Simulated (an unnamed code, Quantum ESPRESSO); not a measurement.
**CdPt in the L10 ordering: electron–phonon coupling with Quantum ESPRESSO**

Wanted: phonons, linewidths and couplings of CdPt in the L10 ordering from a second program. The first relaxation steps of the session are not shown, so no cell shown is the starting entry, unless a step says so.

Main program and level: the unnamed code and Quantum ESPRESSO 7.5; DFT PBEsol, scalar-relativistic, plane waves, PAW, in the first sound run; inputs show where later runs differ.

The structure was built from a prototype and need not be the compound's stable phase.

## 1. The cell after earlier relaxation steps

Symmetry: P4/mmm, No. 123, tetragonal system. Conventional cell: a = 2.946 Å, b = 2.946 Å, c = 3.831 Å, α = 90.00°, β = 90.00°, γ = 90.00°. Nearest to Cd lie 8 Pt at 2.83 Å and 4 Cd at 2.95 Å. Nearest to Pt lie 8 Cd at 2.83 Å and 4 Pt at 2.95 Å. Farther neighbours are not listed.

As a file:

```cif
data_structure
_symmetry_space_group_name_H-M 'P 1'
_symmetry_Int_Tables_number 1
_cell_length_a 2.9459
_cell_length_b 2.9459
_cell_length_c 3.8307
_cell_angle_alpha 90.000
_cell_angle_beta 90.000
_cell_angle_gamma 90.000
_cell_volume 33.24
loop_
_atom_site_label
_atom_site_type_symbol
_atom_site_fract_x
_atom_site_fract_y
_atom_site_fract_z
_atom_site_occupancy
Cd1 Cd 0.00000 0.00000 0.00000 1
Pt2 Pt 0.50000 0.50000 0.50000 1
```

## 2. Relaxing tightly for phonons

Phonons are second derivatives about the minimum, so the remaining forces must be small: the thresholds are tightened. Earlier relaxation steps are not shown.

Contents of input.yaml:

```yaml
crystal:
  lattice:
    - [2.9459288546, 0.0, 0.0]
    - [0.0, 2.9459288546, 0.0]
    - [0.0, 0.0, 3.8307238021]
  atoms:
    - { symbol: Cd, position: [0.0, 0.0, 0.0] }
    - { symbol: Pt, position: [0.5, 0.5, 0.5] }
kpoints:
  mp_grid: { grid: [10, 10, 8] }
hamiltonian:
  xc: pbesol
scf:
  occupations: { method: methfessel_paxton, width: 0.2 }
output:
  forces: true
  stress: true
  eigenvalues: true
relax:
  adjacent_minimum: "off"
  f_tol: 0.001
  max_steps: 60
  cell: { stress_tol: 0.01 }
```

Run with:

```console
> dft run input.yaml --threads 4 --pin off --max-ram 8192MiB --backend cpu --events-out ev --progress --plain --runs-dir out
```

Numbers of over 12 decimals in the logs are rounded to 6 here.

The program printed:

```text
[the first part of the log is left out]
  E_xc         = -437.150961
  E_vxc        = -525.270950  (∫ρ·V_xc dr)
  E_paw        = -13329.329512  (= ΣΔE_a)
  E_vpaw       = -829.017506  (= ΣTr[D̂ρ^β])
  E_aug_tail   = 0.000184  (compensation charges beyond the density's cutoff)
  E_ewald      = -5891.279281
  E_core_change = 0.628941  (= ΣΔE_core)
  E_smearing   = -0.000919  (= −TS)
  E_closure    = -0.000000  (closes the sum)
  Σ components = -20568.544330   (vs F -20568.544330, Δ=0.00e0)
--- Forces (eV/Å), atoms counted from 1 ---
  atom   1  Cd     0.00000000     0.00000000     0.00000000
  atom   2  Pt    -0.00000000    -0.00000000     0.00000000
  max |Σ_I F_I| component: 6.18e-28 eV/Å
--- Stress (GPa, compression-positive) ---
        0.000055      -0.000000      -0.000000
       -0.000000       0.000055      -0.000000
       -0.000000      -0.000000      -0.000084
  P = ⅓ Tr σ = 0.0000 GPa (0.000 kbar)
--- Band table (eV; the first three rows and the last of 105) ---
  k-point 0: bands = ["-82.5305", "-78.1636", "-43.6204", "-43.6204", "-43.5795", "-32.3945", "-32.2998", "-32.2998", "10.0662", "10.3070", "10.5585", "11.5184", "11.5184", "11.8711", "15.6518", "16.2573", "18.4252", "18.4252", "18.9549", "21.3909", "27.2597", "28.4611", "28.4611"]
  k-point 1: bands = ["-82.5305", "-78.1636", "-43.6204", "-43.6204", "-43.5796", "-32.3954", "-32.2999", "-32.2999", "10.2409", "10.3267", "10.6363", "11.5333", "11.5333", "11.8762", "15.6098", "16.1482", "18.3036", "18.3036", "18.9413", "20.3943", "28.6069", "28.8655", "28.8655"]
  k-point 2: bands = ["-82.5304", "-78.1636", "-43.6203", "-43.6203", "-43.5798", "-32.3976", "-32.2999", "-32.2999", "10.3754", "10.5641", "11.0336", "11.5702", "11.5702", "11.8886", "15.5076", "15.7282", "18.0264", "18.0264", "18.7661", "18.9086", "29.9860", "29.9860", "31.3594"]
  k-point 104: bands = ["-82.5254", "-78.1545", "-43.6593", "-43.6593", "-43.5730", "-32.4172", "-32.4172", "-32.3769", "10.5467", "10.9626", "10.9626", "11.8965", "12.3654", "14.8532", "15.3843", "15.3843", "18.1794", "19.9230", "23.8056", "25.0556", "25.0556", "25.2985", "25.9313"]
--- Relaxed structure (4 steps of the walk, 3 accepted, 1 SCFs on fresh bases) ---
  F+E_penalty+E_count = -20568.54433019 eV   max|allowed force component| = 4.733e-28 eV/Å   (the final SCF, on the basis selected at the relaxed cell)
  cell:  # Å, volume = 33.2430 Å³
    - [2.944952, 0, 0.0]
    - [0, 2.944952, 0.0]
    - [0.0, 0.0, 3.833044]
  atoms:
    - { symbol: Cd, position: [0.0, 0, 0.0] }
    - { symbol: Pt, position: [0.500000, 0.500000, 0.500000] }
```

Elapsed: 4.4 s, on 4 threads of Arm Neoverse V2, shared host; peak memory 0.39 GiB.

Little changed from the start: no atom moved by 0.005 Å and no cell edge by 0.1 %.

This step gave:

| Property | Result |
| --- | --- |
| pressure | 8.41e-6 GPa |
| volume per atom | 16.62 Å³ |
| metallic on mesh | yes |
| gap on the k-mesh | 0 eV |

The largest force is now zero by symmetry and the largest stress component 8.4e-5 GPa.

## 3. Ground state with pw.x

ph.x needs a tightly converged ground state on the same k mesh; the cell is that of the step before.

This step: DFT PBEsol, scalar-relativistic, plane waves, GBRV ultrasoft pseudopotentials (Quantum ESPRESSO 7.5).

Contents of pw.in:

```
&control
   calculation = 'scf'
   prefix = 'x'
   outdir = './tmp'
   pseudo_dir = './pseudo'
   tprnfor = .true.
   tstress = .true.
/
&system
   ibrav = 6
   celldm(1) = 5.56515305
   celldm(3) = 1.30156401
   nat = 2
   ntyp = 2
   ecutwfc = 45.0
   ecutrho = 360.0
   occupations = 'smearing'
   smearing = 'mp'
   degauss = 0.01469973
   nbnd = 24
/
&electrons
   conv_thr = 1.0d-11
   mixing_beta = 0.5
/
ATOMIC_SPECIES
 Cd    112.4140  Cd.upf
 Pt    195.0840  Pt.upf
ATOMIC_POSITIONS crystal
 Cd     0.000000000   0.000000000   0.000000000
 Pt     0.500000000   0.500000000   0.500000000
K_POINTS automatic
 8 8 6 0 0 0
```

Run with:

```console
> OMP_NUM_THREADS=1 mpirun -n 4 pw.x -nk 4 -in pw.in > pw.x.log
```

The program printed:

```text
Program PWSCF v.7.5

     This program is part of the open-source Quantum ESPRESSO suite
     for quantum simulation of materials; please cite
         "P. Giannozzi et al., J. Phys.:Condens. Matter 21 395502 (2009);
         "P. Giannozzi et al., J. Phys.:Condens. Matter 29 465901 (2017);
         "P. Giannozzi et al., J. Chem. Phys. 152 154105 (2020);
     in publications or presentations arising from this work. More details at

     G-vector sticks info
     --------------------
     sticks:   dense  smooth     PW     G-vecs:    dense   smooth      PW
     Sum         885     437    145                25967     9155    1649

     Using Slab Decomposition

     bravais-lattice index     =            6
     lattice parameter (alat)  =       5.5652  a.u.
     unit-cell volume          =     224.3349 (a.u.)^3
     number of atoms/cell      =            2
     number of atomic types    =            2
     number of electrons       =        28.00
     number of Kohn-Sham states=           24
     kinetic-energy cutoff     =      45.0000  Ry
     charge density cutoff     =     360.0000  Ry
     scf convergence threshold =      1.0E-11
     mixing beta               =       0.5000
     number of iterations used =            8  plain     mixing
     Exchange-correlation= SLA  PW   PSX  PSC
                           (   1   4  10   8   0   0   0)

     celldm(1)=   5.565153  celldm(2)=   0.000000  celldm(3)=   1.301564
     celldm(4)=   0.000000  celldm(5)=   0.000000  celldm(6)=   0.000000

     crystal axes: (cart. coord. in units of alat)
               a(1) = (   1.000000   0.000000   0.000000 )
               a(2) = (   0.000000   1.000000   0.000000 )
               a(3) = (   0.000000   0.000000   1.301564 )

     reciprocal axes: (cart. coord. in units 2 pi/alat)
               b(1) = (  1.000000  0.000000  0.000000 )
               b(2) = (  0.000000  1.000000  0.000000 )
               b(3) = (  0.000000  0.000000  0.768306 )

     PseudoPot. # 1 for Cd read from file:
     ./pseudo/Cd.upf
     Pseudo is Ultrasoft + core correction, Zval = 12.0
     Using radial grid of  889 points,  6 beta functions with:
                l(1) =   0
                l(2) =   0
                l(3) =   1
                l(4) =   1
                l(5) =   2
                l(6) =   2
     Q(r) pseudized with  6 coefficients,  rinner =    1.000   1.000   1.000
                                                       1.000   1.000

     PseudoPot. # 2 for Pt read from file:
     ./pseudo/Pt.upf
     Pseudo is Ultrasoft + core correction, Zval = 16.0
     Using radial grid of  985 points,  6 beta functions with:
                l(1) =   0
                l(2) =   0
                l(3) =   1
                l(4) =   1
                l(5) =   2
                l(6) =   2
     Q(r) pseudized with  8 coefficients,  rinner =    1.300   1.300   1.300
                                                       1.300   1.300

     atomic species   valence    mass     pseudopotential
     Cd               12.00   112.41400     Cd( 1.00)
     Pt               16.00   195.08400     Pt( 1.00)

     16 Sym. Ops., with inversion, found

   Cartesian axes

     site n.     atom                  positions (alat units)
         1        Cd     tau(   1) = (   0.0000000   0.0000000   0.0000000  )
         2        Pt     tau(   2) = (   0.5000000   0.5000000   0.6507820  )

     number of k points=    60  Methfessel-Paxton smearing, width (Ry)=  0.0147
                       cart. coord. in units 2pi/alat
        k(    1) = (   0.0000000   0.0000000   0.0000000), wk =   0.0052083
        k(    2) = (   0.0000000   0.0000000   0.1280511), wk =   0.0104167
        k(    3) = (   0.0000000   0.0000000   0.2561021), wk =   0.0104167
        k(    4) = (   0.0000000   0.0000000  -0.3841532), wk =   0.0052083
        k(    5) = (   0.0000000   0.1250000   0.0000000), wk =   0.0208333
        k(    6) = (   0.0000000   0.1250000   0.1280511), wk =   0.0416667
        k(    7) = (   0.0000000   0.1250000   0.2561021), wk =   0.0416667
        k(    8) = (   0.0000000   0.1250000  -0.3841532), wk =   0.0208333
        k(    9) = (   0.0000000   0.2500000   0.0000000), wk =   0.0208333
        k(   10) = (   0.0000000   0.2500000   0.1280511), wk =   0.0416667
        k(   11) = (   0.0000000   0.2500000   0.2561021), wk =   0.0416667
        k(   12) = (   0.0000000   0.2500000  -0.3841532), wk =   0.0208333
        k(   13) = (   0.0000000   0.3750000   0.0000000), wk =   0.0208333
        k(   14) = (   0.0000000   0.3750000   0.1280511), wk =   0.0416667
        k(   15) = (   0.0000000   0.3750000   0.2561021), wk =   0.0416667
        k(   16) = (   0.0000000   0.3750000  -0.3841532), wk =   0.0208333
[...]
k(   53) = (   0.3750000  -0.5000000   0.0000000), wk =   0.0208333
        k(   54) = (   0.3750000  -0.5000000   0.1280511), wk =   0.0416667
        k(   55) = (   0.3750000  -0.5000000   0.2561021), wk =   0.0416667
        k(   56) = (   0.3750000  -0.5000000  -0.3841532), wk =   0.0208333
        k(   57) = (  -0.5000000  -0.5000000   0.0000000), wk =   0.0052083
        k(   58) = (  -0.5000000  -0.5000000   0.1280511), wk =   0.0104167
        k(   59) = (  -0.5000000  -0.5000000   0.2561021), wk =   0.0104167
        k(   60) = (  -0.5000000  -0.5000000  -0.3841532), wk =   0.0052083

     Dense  grid:    25967 G-vectors     FFT dimensions: (  36,  36,  45)

     Smooth grid:     9155 G-vectors     FFT dimensions: (  24,  24,  32)

     Initial potential from superposition of free atoms

     starting charge      27.0000, renormalised to      28.0000

     negative rho (up, down):  2.099E-01 0.000E+00
     Starting wfcs are   21 randomized atomic wfcs +    3 random wfcs

     Self-consistent Calculation

     iteration #  1     ecut=    45.00 Ry     beta= 0.50
     Davidson diagonalization with overlap
     ethr =  1.00E-02,  avg # of iterations =  5.0

     negative rho (up, down):  1.940E-01 0.000E+00

     total energy              =    -324.35797969 Ry
     estimated scf accuracy    <       1.87463407 Ry

     iteration #  2     ecut=    45.00 Ry     beta= 0.50
     Davidson diagonalization with overlap
     ethr =  6.70E-03,  avg # of iterations =  2.0

     negative rho (up, down):  1.974E-01 0.000E+00

     total energy              =    -324.87526389 Ry
     estimated scf accuracy    <       1.10385025 Ry

     iteration #  3     ecut=    45.00 Ry     beta= 0.50
     Davidson diagonalization with overlap
[...]
negative rho (up, down):  1.965E-01 0.000E+00

     End of self-consistent calculation

          k = 0.0000 0.0000 0.0000 (  1155 PWs)   bands (ev):

   -34.7903 -34.7083 -34.7083   7.7310   8.0138   8.2583   9.2230   9.2230
     9.5788  13.3196  13.9483  16.1094  16.1094  16.6196  19.0585  24.9525
    26.1575  26.1575  32.3800  33.2648  33.8360  35.7839  35.7839  37.1848

          k = 0.0000 0.0000 0.1281 (  1139 PWs)   bands (ev):

   -34.7916 -34.7082 -34.7082   8.0311   8.0476   8.4020   9.2487   9.2487
     9.5876  13.2466  13.7413  15.9018  15.9018  16.5962  17.5072  26.8706
    26.8706  27.1413  31.9937  33.0039  34.5000  35.4699  35.4699  35.5893

          k = 0.0000 0.0000 0.2561 (  1128 PWs)   bands (ev):

   -34.7943 -34.7082 -34.7082   8.1178   8.3874   9.2584   9.3022   9.3022
     9.6052  12.8309  13.0991  15.5193  15.5193  15.6574  16.5493  28.7479
    28.7479  30.9846  31.5740  32.6176  33.8858  33.8858  34.1820  35.4953

          k = 0.0000 0.0000-0.3842 (  1136 PWs)   bands (ev):

   -34.7956 -34.7081 -34.7081   8.1541   8.4906   9.3302   9.3302   9.6141
    10.4442  11.5103  13.0245  15.1273  15.3411  15.3411  16.5261  31.2121
    31.2121  31.3732  31.3732  31.4288  31.6598  33.5628  35.9374  36.3394

          k = 0.0000 0.1250 0.0000 (  1144 PWs)   bands (ev):

   -34.7886 -34.7273 -34.7068   8.0161   8.1656   8.3717   9.1411   9.2543
     9.5101  13.4444  14.0386  15.4122  16.0734  16.3604  20.1093  23.7021
    25.7501  26.7955  32.6811  32.9668  34.9063  35.5376  36.4164  36.5743

          k = 0.0000 0.1250 0.1281 (  1143 PWs)   bands (ev):

   -34.7899 -34.7273 -34.7068   8.1124   8.3275   8.5118   9.2234   9.2643
[...]
k = 0.0000 0.1250 0.2561 (  1132 PWs)   bands (ev):

[...]
k = 0.0000 0.1250-0.3842 (  1142 PWs)   bands (ev):

[...]
k = 0.0000 0.2500 0.0000 (  1130 PWs)   bands (ev):

[...]
k = 0.0000 0.2500 0.1281 (  1140 PWs)   bands (ev):

[...]
k = 0.0000 0.2500 0.2561 (  1142 PWs)   bands (ev):

[...]
k = 0.0000 0.2500-0.3842 (  1138 PWs)   bands (ev):

[...]
k = 0.0000 0.3750 0.0000 (  1138 PWs)   bands (ev):

[...]
k = 0.0000 0.3750 0.1281 (  1130 PWs)   bands (ev):

[...]
k = 0.0000 0.3750 0.2561 (  1134 PWs)   bands (ev):

[...]
k = 0.0000 0.3750-0.3842 (  1144 PWs)   bands (ev):

[...]
k = 0.0000-0.5000 0.0000 (  1140 PWs)   bands (ev):

[...]
k = 0.0000-0.5000 0.1281 (  1138 PWs)   bands (ev):

[...]
k = 0.0000-0.5000 0.2561 (  1146 PWs)   bands (ev):

[...]
k = 0.0000-0.5000-0.3842 (  1144 PWs)   bands (ev):

[...]
k = 0.1250 0.1250 0.0000 (  1147 PWs)   bands (ev):

[...]
k = 0.1250 0.1250 0.1281 (  1139 PWs)   bands (ev):

[...]
k = 0.1250 0.1250 0.2561 (  1140 PWs)   bands (ev):

[...]
k = 0.1250 0.1250-0.3842 (  1136 PWs)   bands (ev):

[...]
k = 0.1250 0.2500 0.0000 (  1141 PWs)   bands (ev):

[...]
k = 0.1250 0.2500-0.3842 (  1148 PWs)   bands (ev):

[...]
k = 0.1250 0.3750-0.3842 (  1140 PWs)   bands (ev):

[...]
k = 0.1250-0.5000 0.0000 (  1132 PWs)   bands (ev):

[...]
k = 0.1250-0.5000 0.1281 (  1146 PWs)   bands (ev):

[...]
k = 0.1250-0.5000 0.2561 (  1146 PWs)   bands (ev):

[...]
k = 0.1250-0.5000-0.3842 (  1148 PWs)   bands (ev):

[...]
k = 0.2500 0.2500 0.1281 (  1145 PWs)   bands (ev):

[...]
k = 0.2500 0.2500 0.2561 (  1142 PWs)   bands (ev):

[...]
k = 0.2500 0.2500-0.3842 (  1142 PWs)   bands (ev):

[...]
k = 0.2500 0.3750 0.0000 (  1146 PWs)   bands (ev):

[...]
k = 0.2500 0.3750 0.1281 (  1148 PWs)   bands (ev):

[...]
k = 0.2500 0.3750 0.2561 (  1149 PWs)   bands (ev):

[...]
k = 0.2500 0.3750-0.3842 (  1146 PWs)   bands (ev):

[...]
k = 0.2500-0.5000 0.0000 (  1148 PWs)   bands (ev):

[...]
k = 0.2500-0.5000 0.1281 (  1146 PWs)   bands (ev):

[...]
k = 0.2500-0.5000 0.2561 (  1146 PWs)   bands (ev):

[...]
k = 0.2500-0.5000-0.3842 (  1156 PWs)   bands (ev):

[...]
k = 0.3750 0.3750 0.0000 (  1164 PWs)   bands (ev):

[...]
k = 0.3750 0.3750 0.1281 (  1157 PWs)   bands (ev):

[...]
k = 0.3750 0.3750 0.2561 (  1153 PWs)   bands (ev):

[...]
k = 0.3750 0.3750-0.3842 (  1146 PWs)   bands (ev):

[...]
k = 0.3750-0.5000 0.0000 (  1150 PWs)   bands (ev):

[...]
k = 0.3750-0.5000 0.1281 (  1152 PWs)   bands (ev):

[...]
k = 0.3750-0.5000 0.2561 (  1152 PWs)   bands (ev):

[...]
k = 0.3750-0.5000-0.3842 (  1148 PWs)   bands (ev):

[...]
k =-0.5000-0.5000 0.0000 (  1152 PWs)   bands (ev):

[...]
k =-0.5000-0.5000 0.1281 (  1176 PWs)   bands (ev):

[...]
12.9844  14.4533  14.4533  15.5939  17.5731  18.7358  18.7358  22.4542
    22.9215  26.9425  27.1454  27.1454  27.3051  36.2754  36.8014  36.8014

          k =-0.5000-0.5000 0.2561 (  1152 PWs)   bands (ev):

   -34.8245 -34.8245 -34.7706   8.1553   8.5861   8.5861   9.3757  10.0751
    12.6998  13.4458  13.4458  15.7611  17.5766  20.8647  20.8647  21.9074
    22.6203  24.9502  25.4789  25.4789  27.0025  38.2163  38.2163  39.3110

          k =-0.5000-0.5000-0.3842 (  1144 PWs)   bands (ev):

   -34.8245 -34.8245 -34.7717   8.2536   8.6664   8.6664   9.6013  10.0755
    12.5164  13.0552  13.0552  15.8594  17.5783  21.4827  22.7846  22.7846
    22.9702  23.6827  23.6827  23.7283  27.0035  39.6182  39.6182  41.2082

     the Fermi energy is    17.4827 ev

!    total energy              =    -325.08570549 Ry
     estimated scf accuracy    <          2.9E-12 Ry
     smearing contrib. (-TS)   =      -0.00005529 Ry
     internal energy E=F+TS    =    -325.08565020 Ry

     The total energy is F=E-TS. E is the sum of the following terms:
     one-electron contribution =     -37.90215366 Ry
     hartree contribution      =      45.89390261 Ry
     xc contribution           =     -95.82713903 Ry
     ewald contribution        =    -237.25026011 Ry

     convergence has been achieved in  11 iterations

     negative rho (up, down):  1.965E-01 0.000E+00

     Forces acting on atoms (cartesian axes, Ry/au):

     atom    1 type  1   force =     0.00000000    0.00000000    0.00000000
     atom    2 type  2   force =     0.00000000    0.00000000    0.00000000

     Total force =     0.000000     Total SCF correction =     0.000000

     Computing stress (Cartesian axis) and pressure

     negative rho (up, down):  1.965E-01 0.000E+00
          total   stress  (Ry/bohr**3)                   (kbar)     P=        1.24
  -0.00000724   0.00000000   0.00000000           -1.07        0.00        0.00
   0.00000000  -0.00000724   0.00000000            0.00       -1.07        0.00
   0.00000000   0.00000000   0.00003985            0.00        0.00        5.86

     Writing all to output data dir ./tmp/x.save/ :
     XML data file, charge density, pseudopotentials, collected wavefunctions

   JOB DONE.
```

This step gave:

- pressure: 0.1240 GPa

With these potentials, mesh and smearing the cell is at 0.12 GPa.

[end of part 1 of 5]

[Logs are printed without paths, hosts, clocks, repeated set-up lines and the standing remarks that a program may print on its own settings, such as how far it seeks lower states.]

[Hosts, paths, dates, database ids (printed as entryN), source tags and the programs' standing remarks are cut or masked in the printed files.]
